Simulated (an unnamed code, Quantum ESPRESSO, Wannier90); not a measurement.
# Ballistic channels from Wannier functions: straight Sc chain, spacing 2.80 Å, part 2 of 5

Aim: a Wannier model and the conductance steps that follow from it, for this wire: straight Sc chain, spacing 2.80 Å.

Quantum ESPRESSO 7.5 and Wannier90 3.1.0; plane-wave DFT, LDA, GBRV ultrasoft pseudopotentials; cross-check by the unnamed code with PAW datasets.

So far. Step 2 (Self-consistent run): The run needed 14 iterations to bring the estimated error under 1e-07 Ry.

## 4. Neighbour list from wannier90 -pp

Level of this step: maximally localised Wannier functions and ballistic conductance; plane-wave DFT, LDA, GBRV ultrasoft pseudopotentials (Wannier90).

The .win file sets projections and windows: states in the frozen window are kept exactly, the outer window gives room to disentangle.

wan.win reads:

```
num_wann = 9
num_bands = 20
num_iter = 200
num_print_cycles = 20
conv_tol = 1e-8
conv_window = 5
guiding_centres = true
dis_num_iter = 1500
dis_conv_tol = 1e-8
dis_win_min = -12.2502
dis_win_max = 7.7498
dis_froz_max = 0.2498
search_shells = 120
fermi_energy = -1.2502

transport = true
transport_mode = bulk
one_dim_axis = z
dist_cutoff = 16.7
dist_cutoff_mode = one_dim
tran_win_min = -4.0
tran_win_max = 2.0
tran_energy_step = 0.02

bands_plot = true
bands_num_points = 96
begin kpoint_path
G 0.0 0.0 0.0 Z 0.0 0.0 0.5
end kpoint_path

begin projections
Sc:s;p;d
end projections

begin unit_cell_cart
ang
  8.0000000000 0.0000000000 0.0000000000
  0.0000000000 8.0000000000 0.0000000000
  0.0000000000 0.0000000000 2.8000000000
end unit_cell_cart

begin atoms_frac
  Sc 0.0000000000 0.0000000000 0.0000000000
end atoms_frac

mp_grid = 1 1 12
begin kpoints
  0.0 0.0 0.0000000000
  0.0 0.0 0.0833333333
  0.0 0.0 0.1666666667
  0.0 0.0 0.2500000000
  0.0 0.0 0.3333333333
  0.0 0.0 0.4166666667
  0.0 0.0 0.5000000000
  0.0 0.0 0.5833333333
  0.0 0.0 0.6666666667
  0.0 0.0 0.7500000000
  0.0 0.0 0.8333333333
  0.0 0.0 0.9166666667
end kpoints
```

Launch:

```sh
> OMP_NUM_THREADS=1 wannier90.x -pp wan > wan.pp.log
```

The program printed:

```text
+---------------------------------------------------+
             |                                                   |
             |                   WANNIER90                       |
             |                                                   |
             +---------------------------------------------------+
             |                                                   |
             |        Welcome to the Maximally-Localized         |
             |        Generalized Wannier Functions code         |
             |                             |
             |                                                   |
             |                                                   |
             |  Wannier90 Developer Group:                       |
             |    Giovanni Pizzi    (EPFL)                       |
             |    Valerio Vitale    (Cambridge)                  |
             |    David Vanderbilt  (Rutgers University)         |
             |    Nicola Marzari    (EPFL)                       |
             |    Ivo Souza         (Universidad del Pais Vasco) |
             |    Arash A. Mostofi  (Imperial College London)    |
             |    Jonathan R. Yates (University of Oxford)       |
             |                                                   |
             |  For the full list of Wannier90 3.x authors,      |
             |  please check the code documentation and the      |
             |  README on the GitHub page of the code            |
             |                                                   |
             |                                                   |
             |  Please cite                                      |
             |                                                   |
             |  [ref] "Wannier90 as a community code:            |
             |        new features and applications",            |
             |        G. Pizzi et al., J. Phys. Cond. Matt. 32,  |
             |        165902 (2020).                             |
             |            |
             |                                                   |
             |  in any publications arising from the use of      |
             |  this code. For the method please cite            |
             |                                                   |
             |  [ref] "Maximally Localized Generalised Wannier   |
             |         Functions for Composite Energy Bands"     |
             |         N. Marzari and D. Vanderbilt              |
             |         Phys. Rev. B 56 12847 (1997)              |
             |                                                   |
             |  [ref] "Maximally Localized Wannier Functions     |
             |         for Entangled Energy Bands"               |
             |         I. Souza, N. Marzari and D. Vanderbilt    |
             |         Phys. Rev. B 65 035109 (2001)             |
             |                                                   |
             |                                                   |
             | Copyright (c) 1996-2020                           |
             |        The Wannier90 Developer Group and          |
             |        individual contributors                    |
             |                                                   |
             |      Release: 3.1.0        5th March    2020      |
             |                                                   |
             | This program is free software; you can            |
             | redistribute it and/or modify it under the terms  |
             | of the GNU General Public License as published by |
             | the Free Software Foundation; either version 2 of |
             | the License, or (at your option) any later version|
             |                                                   |
             | This program is distributed in the hope that it   |
             | will be useful, but WITHOUT ANY WARRANTY; without |
             | even the implied warranty of MERCHANTABILITY or   |
             | FITNESS FOR A PARTICULAR PURPOSE. See the GNU     |
             | General Public License for more details.          |
             |                                                   |
             | You should have received a copy of the GNU General|
             | Public License along with this program; if not,   |
             | write to the Free Software Foundation, Inc.,      |
             | 675 Mass Ave, Cambridge, MA 02139, USA.           |
             |                                                   |
             +---------------------------------------------------+
[date or host left out]
             +---------------------------------------------------+

 ******************************************************************************
 * -> Using CODATA 2006 constant values                                       *
 *    (                      *
 * -> Using Bohr value from CODATA                                            *
 ******************************************************************************

 Running in serial (with parallel executable)

                                    ------
                                    SYSTEM
                                    ------

                              Lattice Vectors (Ang)
                    a_1     8.000000   0.000000   0.000000
                    a_2     0.000000   8.000000   0.000000
                    a_3     0.000000   0.000000   2.800000

                   Unit Cell Volume:     179.20000  (Ang^3)

                        Reciprocal-Space Vectors (Ang^-1)
                    b_1     0.785398   0.000000   0.000000
                    b_2     0.000000   0.785398   0.000000
                    b_3     0.000000   0.000000   2.243995

 *----------------------------------------------------------------------------*
 |   Site       Fractional Coordinate          Cartesian Coordinate (Ang)     |
 +----------------------------------------------------------------------------+
 | Sc   1   0.00000   0.00000   0.00000   |    0.00000   0.00000   0.00000    |
 *----------------------------------------------------------------------------*
                                ------------
                                K-POINT GRID
                                ------------

             Grid size =  1 x  1 x 12      Total points =   12

 *---------------------------------- MAIN ------------------------------------*
 |  Number of Wannier Functions               :                 9             |
 |  Number of Objective Wannier Functions     :                 9             |
[...]
|  Write on-site energies <0n|H|0n> to file  :                 F             |
 |  Use guiding centre to control phases      :                 T             |
 |  Use phases for initial projections        :                 F             |
 |  Iterations before starting guiding centres:                 0             |
 |  Iterations between using guiding centres  :                 1             |
 *----------------------------------------------------------------------------*
 *------------------------------- DISENTANGLE --------------------------------*
 |  Using band disentanglement                :                 T             |
 |  Total number of iterations                :              1500             |
 |  Mixing ratio                              :             0.500             |
 |  Convergence tolerence                     :         1.000E-08             |
 |  Convergence window                        :                 3             |
 *----------------------------------------------------------------------------*
 *-------------------------------- PLOTTING ----------------------------------*
 |  Plotting interpolated bandstructure       :                 T             |
 |   Number of K-path sections                :                 1             |
 |   Divisions along first K-path section     :                96             |
 |   Output format                            :           gnuplot             |
 |   Output mode                              :               s-k             |
 *----------------------------------------------------------------------------*
 |   K-space path sections:                                                   |
 |    From: G       0.000  0.000  0.000     To: Z       0.000  0.000  0.500   |
 *----------------------------------------------------------------------------*
 *------------------------------- TRANSPORT ----------------------------------*
 |  Transport mode                            :              bulk             |
 |   Hamiltonian from external files          :                 F             |
 |   System extended in                       :                 z             |
 |   Centre of the unit cell to which WF are translated (fract. coords):      |
 |                                       0.000000,    0.000000,    0.000000   |
 |  Fermi energy (eV)                         :            -1.250             |
 *----------------------------------------------------------------------------*

 *---------------------------------- K-MESH ----------------------------------*
 +----------------------------------------------------------------------------+
 |                    Distance to Nearest-Neighbour Shells                    |
 |                    ------------------------------------                    |
 |          Shell             Distance (Ang^-1)          Multiplicity         |
 |          -----             -----------------          ------------         |
 |             1                   0.187000                      2            |
 |             2                   0.373999                      2            |
 |             3                   0.560999                      2            |
 |             4                   0.747998                      2            |
 |             5                   0.785398                      4            |
 |             6                   0.807353                      8            |
 |             7                   0.869900                      8            |
 |             8                   0.934998                      2            |
 |             9                   0.965179                      8            |
 |            10                   1.084597                      8            |
 |            11                   1.110721                      4            |
 |            12                   1.121997                      2            |
 |            13                   1.126352                      8            |
 |            14                   1.171997                      8            |
 |            15                   1.221094                      8            |
 |            16                   1.244355                      8            |
[...]
|           113                   3.008078                      8            |
 |           114                   3.016901                      8            |
 |           115                   3.027545                      8            |
 |           116                   3.045970                     16            |
 |           117                   3.053079                      8            |
 |           118                   3.093359                      8            |
 |           119                   3.108920                     16            |
 |           120                   3.119700                     16            |
 +----------------------------------------------------------------------------+
 | The b-vectors are chosen automatically                                     |
 | The following shells are used:   1,  5                                     |
 +----------------------------------------------------------------------------+
 |                        Shell   # Nearest-Neighbours                        |
 |                        -----   --------------------                        |
 |                          1               2                                 |
 |                          5               4                                 |
 +----------------------------------------------------------------------------+
 | Completeness relation is fully satisfied [Eq. (B1), PRB 56, 12847 (1997)]  |
 +----------------------------------------------------------------------------+
 |                  b_k Vectors (Ang^-1) and Weights (Ang^2)                  |
 |                  ----------------------------------------                  |
 |            No.         b_k(x)      b_k(y)      b_k(z)        w_b           |
 |            ---        --------------------------------     --------        |
 |             1         0.000000    0.000000    0.187000    14.298445        |
 |             2         0.000000    0.000000   -0.187000    14.298445        |
 |             3         0.785398    0.000000    0.000000     0.810569        |
 |             4         0.000000    0.785398    0.000000     0.810569        |
 |             5         0.000000   -0.785398    0.000000     0.810569        |
 |             6        -0.785398    0.000000    0.000000     0.810569        |
 +----------------------------------------------------------------------------+
 |                           b_k Directions (Ang^-1)                          |
 |                           -----------------------                          |
 |            No.           x           y           z                         |
 |            ---        --------------------------------                     |
 |             1         0.000000    0.000000    0.187000                     |
 |             2         0.785398    0.000000    0.000000                     |
 |             3         0.000000    0.785398    0.000000                     |
 +----------------------------------------------------------------------------+

 *============================================================================*

 Starting a new Wannier90 calculation ...

 Exiting... wan.nnkp written.
```

## 5. Overlaps and projections

pw2wannier90.x computes the overlaps between neighbouring k-points and the projections.

wan.p2w.in reads:

```
&inputpp
  prefix = 'nscf'
  outdir = './out'
  seedname = 'wan'
  write_mmn = .true.
  write_amn = .true.
  write_unk = .false.
/
```

Launch:

```sh
> OMP_NUM_THREADS=1 mpirun -n 2 pw2wannier90.x -in wan.p2w.in > wan.p2w.out
```

The program printed:

```text
[banner, memory and clock lines left out]
Program PW2WANNIER v.7.5 starts

          URL

     Reading nscf_save data

     ./out/nscf.save/

     IMPORTANT: XC functional enforced from input :
     Exchange-correlation= PZ
                           (   1   1   0   0   0   0   0)
     Any further DFT definition will be discarded
     Please, verify this is what you really want

     negative rho (up, down):  6.103E-06 0.000E+00
     Reading collected, re-writing distributed wavefunctions

      Spin CASE ( default = unpolarized )

  Wannier mode is: standalone

  -----------------
  *** Reading nnkp
  -----------------

  Checking info from wannier.nnkp file

  - Real lattice is ok
  - Reciprocal lattice is ok
  - K-points are ok
  - Number of wannier functions is ok (  9)
  - All guiding functions are given

  Projections:
    0.000000    0.000000    0.000000  0  1  1    1.000000
    0.000000    0.000000    0.000000  1  1  1    1.000000
    0.000000    0.000000    0.000000  1  2  1    1.000000
    0.000000    0.000000    0.000000  1  3  1    1.000000
    0.000000    0.000000    0.000000  2  1  1    1.000000
    0.000000    0.000000    0.000000  2  2  1    1.000000
    0.000000    0.000000    0.000000  2  3  1    1.000000
    0.000000    0.000000    0.000000  2  4  1    1.000000
    0.000000    0.000000    0.000000  2  5  1    1.000000

  Reading data about k-point neighbours

  All neighbours are found

  Opening pp-files

  *** Compute  A projections

  Number of local k points =       12
       1       2       3       4       5       6       7       8       9      10
      11      12
  AMN calculated

  ---------------
  *** Compute  M
  ---------------

  Number of local k points =       12
       1       2       3       4       5       6       7       8       9      10
      11      12
  MMN calculated

  *** Orbital terms are not computed

  *** SHC terms are not computed

  ----------------
  *** Write bands
  ----------------

  *** Plot info is not printed

  *** Parity info is not printed

  ------------
  *** Stop pp
  ------------

     Internal routines:
```

[end of part 2 of 5]

[Logs are printed without paths, hosts, clocks, repeated set-up lines and the standing remarks that a program may print on its own settings, such as how far it seeks lower states.]

[Hosts, paths, dates, database ids (printed as entryN), source tags and the programs' standing remarks are cut or masked in the printed files.]

[Maps of the electrostatic potential energy from the unnamed code leave out the sawtooth potential of an applied field or a dipole correction, so their vacuum need not be flat; planar profiles and work functions include it.]
